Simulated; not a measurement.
## H2Pb (model cell, started as CdI2 type): following an unstable mode

Which phase does H2Pb (model cell, started as CdI2 type) fall into along its unstable mode, and how much energy does it gain?

Program: an electronic-structure code. Level of theory: DFT r2SCAN, scalar-relativistic, plane waves, PAW. Results are calculated unless marked as measured.

The structure was built from a prototype and need not be the compound's stable phase.

## Step 1: Starting point

It takes space group P-3m1 (No. 164, trigonal). The conventional cell has a = 3.726 Å, b = 3.726 Å, c = 3.530 Å, α = 90.00°, β = 90.00°, γ = 120.00°. Pb has 6 H at 2.30 Å nearest. H has 3 Pb at 2.30 Å nearest. Farther neighbours are not listed.

## Step 2: Phonons on a q mesh

The cell comes from relaxations at this level that are not shown. The mesh has a single point along some directions, so zone-edge points there are not solved. Linear response on a 1×1×2 q mesh gives force constants as far as a supercell of that size would.

File input.yaml:

```yaml
crystal:
  lattice:
    - [3.726359432, 0.0, 0.0]
    - [-1.863179716, 3.2271219317, 0.0]
    - [0.0, 0.0, 3.5297147904]
  atoms:
    - { symbol: Pb, position: [0.0, 0.0, 0.0] }
    - { symbol: H, position: [0.3333333333, 0.6666666667, 0.2296328954] }
    - { symbol: H, position: [0.6666666667, 0.3333333333, 0.7703671046] }
kpoints:
  mp_grid: { grid: [12, 12, 12] }
hamiltonian:
  xc: r2scan
scf:
  occupations: { method: methfessel_paxton, width: 0.15 }
output:
  eigenvalues: true
phonons:
  method: dfpt
  qmesh: [1, 1, 2]
  temperatures: { t_max: 1000, t_step: 50 }
  qpath:
    path:
      - [[0.0, 0.0, 0.0], [0.5, 0.0, 0.0], [0.33333333, 0.33333333, 0.0], [0.0, 0.0, 0.0], [0.0, 0.0, 0.5], [0.5, 0.0, 0.5], [0.33333333, 0.33333333, 0.5], [0.0, 0.0, 0.5]]
      - [[0.5, 0.0, 0.5], [0.5, 0.0, 0.0]]
      - [[0.33333333, 0.33333333, 0.5], [0.33333333, 0.33333333, 0.0]]
    npoints: 10
```

Launch:

```bash
> dft run input.yaml --threads 4 --pin off --max-ram 7168MiB --backend cpu --events-out ev --progress --plain --runs-dir out
```

Numbers of over 12 decimals in the logs are rounded to 6 here.

Output:

```text
Engine: dft, aarch64-unknown-linux-gnu
Pseudopotentials: kind: paw
Pseudopotential: Pb, paw, valence charge 14, recommended cutoff 500 eV (meta_gga), Pb.paw
Pseudopotential: H, paw, valence charge 1, recommended cutoff 500 eV (meta_gga), H.paw
Functional definition: r2SCAN
  parameter k0 = 0.174
  parameter k1 = 0.065
  parameter a1 = 4.9479
  exchange = r2scan_x(k0 = k0, k1 = k1, a1 = a1)
  correlation = r2scan_c
Crystal: 3 atoms, lattice volume = 42.446 Å³
Basis set: ecut = 500 eV, 1117 PW (Γ), exchange–correlation on 150×150×135 points (125 copies of the dense FFT grid, shifted against one another)
Bands: 12, of which v1, the nominal top of the filled ones, is band 8 counted from 1 (7 counted from 0)
Symmetry: 12 space group operations
k-points: 476 of 1728 (irreducible under 2 space group operations, time reversal used)
Non-local potential: Pb, projectors of the file, l = 0: 2, l = 1: 2, l = 2: 2, l = 3: 2
Non-local potential: H, projectors of the file, l = 0: 2, l = 1: 1
PAW form: soft (Blöchl's): semilocal exchange-correlation on the pseudo side does not see the compensation charge
PAW frozen core: Pb, regenerated for the run's functional (the file was generated under x = pbe(κ = 0.804, μ = 0.219515), c = pbe(β = 0.066725))
PAW one-centre angular grid: Pb, 590 points (default); XC on 160 Gauss nodes
PAW one-centre angular grid: H, 302 points (default); XC on 160 Gauss nodes
Initial density: superposition of atomic densities (neutral atoms: chi_scale 0, normalization atom), corrected by the library's trained network
Initial wavefunctions: pseudopotential atomic-orbital guess
Functional: x = r2scan, c = r2scan; τ floored in thin density (d = 2e-4 eV/Å³)
SCF iter   1: F=—  HF=-11951.211476 eV  |F-HF|=—  |Δ(HF+E_count)|=         —  Δρ=6.48e-3  dr2=1.04e-2  dr2_τ=1.61e-3  ethr=1.77e-3  ⟨swp⟩=5.3  Hψ=33849  notcnv=0
preconditioner: auto → none  [metal: Δε(μ)=0.009 eV  Ē_g=18.175 eV  σ=0.150 eV  W_gap=0.05  n_scr=8 (ndim 8)  ℏωp=22.8 eV  f_vac=0.000  D(μ)=0.55/eV (n_scr^D=0)  sad-step TF]
SCF iter   2: F=—  HF=-11951.220877 eV  |F-HF|=—  |Δ(HF+E_count)|=   9.40e-3  S|Δr|=    0.00e0  Δρ=3.57e-3  dr2=3.93e-3  dr2_τ=6.61e-5  ethr=6.53e-5  ⟨swp⟩=3.0  Hψ=15126  notcnv=0  defer=41
SCF iter   3: F=—  HF=-11951.220642 eV  |F-HF|=—  |Δ(HF+E_count)|=   2.35e-4  S|Δr|=    0.00e0  Δρ=9.62e-4  dr2=4.01e-4  dr2_τ=7.87e-6  ethr=2.46e-5  ⟨swp⟩=3.0  Hψ=9487  notcnv=0  defer=41
SCF iter   4: F=—  HF=-11951.220531 eV  |F-HF|=—  |Δ(HF+E_count)|=   1.11e-4  S|Δr|=    0.00e0  Δρ=2.21e-4  dr2=1.23e-5  dr2_τ=6.58e-7  ethr=2.51e-6  ⟨swp⟩=2.9  Hψ=9462  notcnv=0  defer=41
SCF iter   5: F=—  HF=-11951.220539 eV  |F-HF|=—  |Δ(HF+E_count)|=   8.62e-6  S|Δr|=    0.00e0  Δρ=6.03e-5  dr2=1.85e-6  dr2_τ=3.01e-8  ethr=7.69e-8  ⟨swp⟩=2.0  Hψ=7132  notcnv=0  defer=41
SCF iter   6: F=—  HF=-11951.220540 eV  |F-HF|=—  |Δ(HF+E_count)|=   9.49e-7  S|Δr|=    0.00e0  Δρ=1.87e-5  dr2=1.53e-7  dr2_τ=1.42e-9  ethr=1.15e-8  ⟨swp⟩=2.0  Hψ=6683  notcnv=0  defer=41
SCF iter   7: F=—  HF=-11951.220540 eV  |F-HF|=—  |Δ(HF+E_count)|=   4.34e-9  S|Δr|=    0.00e0  Δρ=2.65e-6  dr2=3.66e-9  dr2_τ=1.87e-11  ethr=9.58e-10  ⟨swp⟩=2.0  Hψ=6601  notcnv=0  defer=41
SCF iter   8: F=—  HF=-11951.220540 eV  |F-HF|=—  |Δ(HF+E_count)|=  9.09e-12  S|Δr|=    0.00e0  Δρ=6.79e-7  dr2=1.71e-10  dr2_τ=1.91e-12  ethr=2.29e-11  ⟨swp⟩=2.5  Hψ=8271  notcnv=0  defer=41
SCF iter   9: F=-11951.220540 eV  HF=-11951.220540 eV  |F-HF|=5.46e-12  |Δ(HF+E_count)|=  4.37e-11  S|Δr|=    0.00e0  Δρ=7.50e-8  dr2=1.89e-12  dr2_τ=7.85e-14  ethr=1.00e-12  ⟨swp⟩=5.9  Hψ=33602  notcnv=0
SCF 1 converged in 9 iterations: F = -11951.220540 eV  dr2 = 1.89e-12
  greatest PAW one-centre occupation: 0.979 electrons in one spin orbital (limit 2), on the Pb atom at site 0 (counted from 0), in its partial waves of l = 2
phonons: the bands overlap, so this run is a metal and interpolates without the dipole-dipole term. If the crystal is really an insulator or semiconductor, its LO-TO splitting is missing
DFPT response loops at Γ: preconditioner auto → Kerker (q_TF=auto, 2.319 Å⁻¹) (partly filled bands, converged f_vac=0.000); β = 1.00, the filter's whole step (`scf.mixing.beta` (0.50) is not read by the response loops under this deck's `scf.mixing.preconditioner`; to damp them name `kerker` or `kerker_dos`, under which they read `scf.mixing.beta`, and type it under 1.00, their step now; both keys bind the ground state too); Broyden in place of MSR1
NSCF: frozen V_eff on 193 k-points
WARN: eigensolver did not converge in 3 slots of this pass, the one above among them; of largest residual over every band (k=16): 1 band(s) unlocked (lowest unlocked band 11, counted from 0; max residual 4.00e-5 eV among the unlocked bands, 4.00e-5 eV over every band); of lowest unlocked band (k=10): band 11
NSCF: frozen V_eff on 952 k-points
DFPT response loops at q = (0, 0, -0.5) (fractional): mixed as the last ones told, above
SCF converged after 9 iterations
Stability not checked: this state was not tested for a lower state beside it, because cold or Methfessel-Paxton smearing, or corrected tetrahedra, fill the levels in a way that the test cannot read (fill_not_monotonic; see scf.lower_state_search)
Free energy (F): -11951.220540 eV
Harris-Foulkes:  -11951.220540 eV  (|F-HF|=5.46e-12)
Internal energy: -11951.220056 eV  (E = F + TS)
E sigma→0 (E₀):  -11951.220419 eV
Entropy (-TS):   -0.000484 eV (-0.161 meV/atom)
Fermi energy:    7.319374 eV
--- Per-component energies (eV) ---
  E_band       = -88.941499
  E_kinetic    = 313.489511
  E_local      = -1199.331432  (includes V_loc(G=0)·N_el)
  E_nonlocal   = 353.653118
  E_hartree    = 472.338308
  E_xc         = -225.462477
  E_vxc        = -168.952017  (∫ρ·V_xc dr)
  E_paw        = -10434.434512  (= ΣΔE_a)
  E_vpaw       = -344.069655  (= ΣTr[D̂ρ^β])
  E_aug_tail   = -0.000745  (compensation charges beyond the density's cutoff)
  E_vtau       = 11.593076  (kinetic-family band-sum trace: ∫τ·v_τ [+ j·A + Jᵃ·Aᵃ] dr)
  E_ewald      = -1232.437331
  E_core_change = 0.965502  (= ΣΔE_core)
  E_smearing   = -0.000484  (= −TS)
  E_closure    = 0.000000  (closes the sum)
  Σ components = -11951.220540   (vs F -11951.220540, Δ=0.00e0)
--- Band table (eV; the first three rows and the last of 476) ---
  k-point 0: bands = [... 4 lower, -10.1399, -4.4790, 5.6932, 9.6215, 11.9311, 11.9311, 13.1090, 14.3404]
  k-point 1: bands = [... 4 lower, -10.1448, -4.4059, 5.4431, 9.6783, 12.0135, 12.0135, 12.2896, 15.5675]
  k-point 2: bands = [... 4 lower, -10.1580, -4.1915, 4.7567, 9.8357, 11.4791, 12.2495, 12.2495, 17.1873]
  k-point 475: bands = [... 4 lower, -10.0732, -0.2996, 3.7906, 3.8297, 6.6681, 10.1511, 10.6254, 17.2231]
--- Phonons (Γ-DFPT): 4 representative perturbations + reference, on 476 of 1728 k-points (Σ response iterations 31) ---
  k mesh reduced under 2 symmetry operations, with k and −k counted as one. Each operation leaves every solved perturbation unchanged. A smaller set is not considered because the functional reads the kinetic-energy density
  ASR residual: 8.171e-5 → 0.000e0 eV/Å²; symmetrization residual: 1.333e-6 eV/Å²
  ASR residual per site (eV/Å²): 8.17e-5 2.67e-5 2.67e-5
  Γ frequencies (cm⁻¹): -310.34 -310.34 0.00 0.00 0.00 408.83 805.61 870.37 870.37
--- Phonons (arbitrary-q DFPT): 2 irreducible q on the 1×1×2 mesh ---
  q = [0.0000, 0.0000, 0.0000] (star 1, of the zone-centre solve; hermiticity 1.69e-6, symmetrization 1.53e-7): -310.34 -310.34 -0.00 0.00 0.00 408.83 805.61 870.37 870.37
  q = [0.0000, 0.0000, -0.5000] (star 1, 4 solved perturbations in 1338 linear systems a pass and spin channel, the states on 476 of 1728 k-point pairs; hermiticity 1.76e-6, symmetrization 8.75e-12): -52.87 -52.87 63.98 201.70 201.70 711.87 757.98 838.84 838.84
  sum rule: each row above includes the acoustic sum rule's correction from the zone centre's row sums; it moved no ω² by more than (2.68 cm⁻¹)²
  mesh force constants: q→R imaginary residual 0.00e0; ASR residual 8.171e-5 → 0.000e0 eV/Å²; symmetrization residual 8.882e-16 eV/Å²
  interpolated dispersion: 93 rows × 9 modes
  density of states and harmonic sums: on the 19×19×18 q-mesh, interpolated from the force constants of a 1×1×2 supercell (no non-analytic term)
  largest difference from the sums on the solved wave vectors: F 1.71e-1 eV, S 2.99e-4 and C_V 1.30e-4 eV/K
  zero-point energy: 0.225191 eV/cell   skipped modes (ω ≤ 0): 1283, of them read as no rigid motion or as one in doubt: 1280 (2.000e0 modes/cell left out, lowest -310.34 cm⁻¹)   left out of the sums: 2.22e-1 of the cell's modes: C_V's classical limit lies that fraction below 3 k_B per atom; for a crystal, a wire or a layer, F and S can be off by more, and a phonons.interpolated_qmesh denser along its periods is the remedy for the sampling
```

Wall time 15 min (4 threads of Arm Neoverse N1, shared host); peak memory 1.7 GiB; 26 min of CPU time.

This step gave:

```
volume per atom                                               : 14.15 Å³
gap on the k-mesh                                             : 0 eV
sum-rule residual before enforcement                          : 8.17e-5 eV/Å²
point group                                                   : -3m
highest optical mode at the zone centre (no LO-TO term)       : 870.4 cm⁻¹
lowest optical zone-centre mode                               : -310.3 cm⁻¹
lowest mode on the q mesh (acoustic modes at Γ apart)         : -310.3 cm⁻¹
highest frequency at a solved wavevector (no LO-TO term at Γ) : 870.4 cm⁻¹
```

Frequencies (cm⁻¹) solved at each irreducible wavevector; negative means imaginary. Frequencies by wavevector, by row:

```csv
q in reciprocal lattice units,star,mode 1,mode 2,mode 3,mode 4,mode 5,mode 6,mode 7,mode 8,mode 9
0 0 0,1,-310.3,-310.3,0,0,0,408.8,805.6,870.4,870.4
0 0 -0.5,1,-52.9,-52.9,64,201.7,201.7,711.9,758,838.8,838.8
```

Symmetry leaves 2 wavevectors to solve. The lowest mode among them, the acoustic zeros apart, lies at Γ and is imaginary, 310.3i cm⁻¹, so the energy falls along it.

## Step 3: The mode frozen in, largest atomic shift 0 Å

The mode followed lies at Γ with frequency 310.3i cm⁻¹ and is 2-fold degenerate, the softest among the wavevectors solved. At small amplitude the distorted cell has space group no. 5 by a symmetry search on the positions. The undistorted cell that holds it gives the zero of energy on the same k mesh.

input.yaml, the sections that differ from step 2:

```yaml
output:
  forces: true
  stress: true
  eigenvalues: true
# crystal, kpoints, hamiltonian, scf: as in step 2
# phonons: removed
```

Output:

```text
[...]
Crystal: 3 atoms, lattice volume = 42.446 Å³
Basis set: ecut = 500 eV, 1117 PW (Γ), exchange–correlation on 120×120×108 points (64 copies of the dense FFT grid, shifted against one another)
Bands: 12, of which v1, the nominal top of the filled ones, is band 8 counted from 1 (7 counted from 0)
Symmetry: 12 space group operations
[...]
k-points: 193 of 1728
[...]
--- Band table (eV; the first three rows and the last of 193) ---
  k-point 0: bands = [... 4 lower, -10.1399, -4.4790, 5.6932, 9.6215, 11.9311, 11.9311, 13.1090, 14.3404]
  k-point 1: bands = [... 4 lower, -10.1448, -4.4059, 5.4431, 9.6782, 12.0135, 12.0135, 12.2896, 15.5675]
  k-point 2: bands = [... 4 lower, -10.1580, -4.1915, 4.7567, 9.8356, 11.4791, 12.2495, 12.2495, 17.1872]
  k-point 192: bands = [... 4 lower, -10.0877, 0.6128, 3.3518, 3.3518, 6.5438, 9.6390, 9.6390, 19.2614]
[key lines of the parts left out:]
SCF converged after 7 iterations
Free energy (F): -11951.220540 eV
Fermi energy:    7.319369 eV
P = ⅓ Tr σ = 0.0006 GPa (0.006 kbar)
```

Wall time 6 s (4 threads); peak memory 0.5 GiB.

Numbers from this step:

* pressure: 6.31e-4 GPa
* energy from the undistorted cell: 0 meV/atom

The run ends at a pressure of 0.00 GPa, with forces up to 1.0e-4 eV/Å.

## Step 4: The mode frozen in, largest atomic shift 0.32 Å

The atoms are moved along the unstable eigenvector, the largest shift by 0.32 Å, with the cell fixed.

input.yaml, the sections that differ from step 3:

```yaml
crystal:
  lattice:
    - [3.726359432, 0.0, 0.0]
    - [-1.863179716, 3.2271219317, 0.0]
    - [0.0, 0.0, 3.5297147904]
  atoms:
    - { symbol: Pb, position: [-0.0008355376, -0.0008355376, 0.0] }
    - { symbol: H, position: [0.4192080338, 0.7525413671, 0.2296328954] }
    - { symbol: H, position: [0.7525413671, 0.4192080338, 0.7703671046] }
output:
  forces: true
  stress: true
  eigenvalues: true
  write_density: true
  write_potential: true
  elf: true
  volumetric_format: npy
# kpoints, hamiltonian, scf: as in step 3
```

Output:

```text
[...]
Crystal: 3 atoms, lattice volume = 42.446 Å³
Basis set: ecut = 500 eV, 1117 PW (Γ), exchange–correlation on 120×120×108 points (64 copies of the dense FFT grid, shifted against one another)
Bands: 12, of which v1, the nominal top of the filled ones, is band 8 counted from 1 (7 counted from 0)
Symmetry: 2 space group operations
[...]
--- Band table (eV; the first three rows and the last of 476) ---
  k-point 0: bands = [... 4 lower, -10.1041, -4.5587, 5.6152, 9.4593, 11.8632, 12.1733, 13.2128, 14.4210]
  k-point 1: bands = [... 4 lower, -10.1088, -4.4857, 5.3667, 9.5119, 11.8619, 12.1463, 12.6297, 15.6034]
  k-point 2: bands = [... 4 lower, -10.1213, -4.2715, 4.6839, 9.6575, 11.4337, 12.2594, 12.6364, 17.1623]
  k-point 475: bands = [... 4 lower, -10.0306, -0.1255, 2.0159, 5.5330, 6.0123, 10.8946, 12.8644, 13.5901]
[key lines of the parts left out:]
SCF converged after 7 iterations
Free energy (F): -11951.233611 eV
Fermi energy:    7.398682 eV
P = ⅓ Tr σ = 1.8233 GPa (18.233 kbar)
```

Wall time 30 s (4 threads); peak memory 0.75 GiB.

This step gave:

```yaml
pressure: 1.823 GPa
energy_from_the_undistorted_cell: -4.43 meV/atom
```

The energy, extrapolated to zero smearing, is -4.43 meV/atom against the undistorted cell.

The run ends at a pressure of 1.82 GPa, with forces up to 0.14 eV/Å.

## Step 5: Energy along the mode, all amplitudes (two of the runs are shown above)

An imaginary frequency means negative curvature, so the energy should fall and then rise again as anharmonic terms take over.

Numbers from this step:

```
depth at the lowest point sampled  : 4.43 meV/atom
largest atomic shift at that point : 0.32 Å
```

Energy from the parent against largest atomic shift:

| largest atomic shift (Å) | energy from the parent (meV/atom) |
| --- | --- |
| 0.000 | 0 |
| 0.040 | -0.189 |
| 0.080 | -0.739 |
| 0.140 | -2.11 |
| 0.220 | -4.21 |
| 0.320 | -4.43 |
| 0.450 | 6.14 |

Displacement at unit largest shift by atom:

```csv
atom,x (Å),y (Å),z (Å),size
Pb1,-0.005,-0.008,0.000,0.009
H2,0.500,0.866,0.000,1.000
H3,0.500,0.866,0.000,1.000
```

The lowest of the steps tried is at 0.32 Å, 4.43 meV/atom below the parent; the bottom of the well need not coincide with a step.

[end of part 1 of 2]

[Logs are printed without paths, hosts, clocks, repeated set-up lines and the standing remarks that a program may print on its own settings, such as how far it seeks lower states.]

[Hosts, paths, dates, database ids (printed as entryN), source tags and the programs' standing remarks are cut or masked in the printed files.]
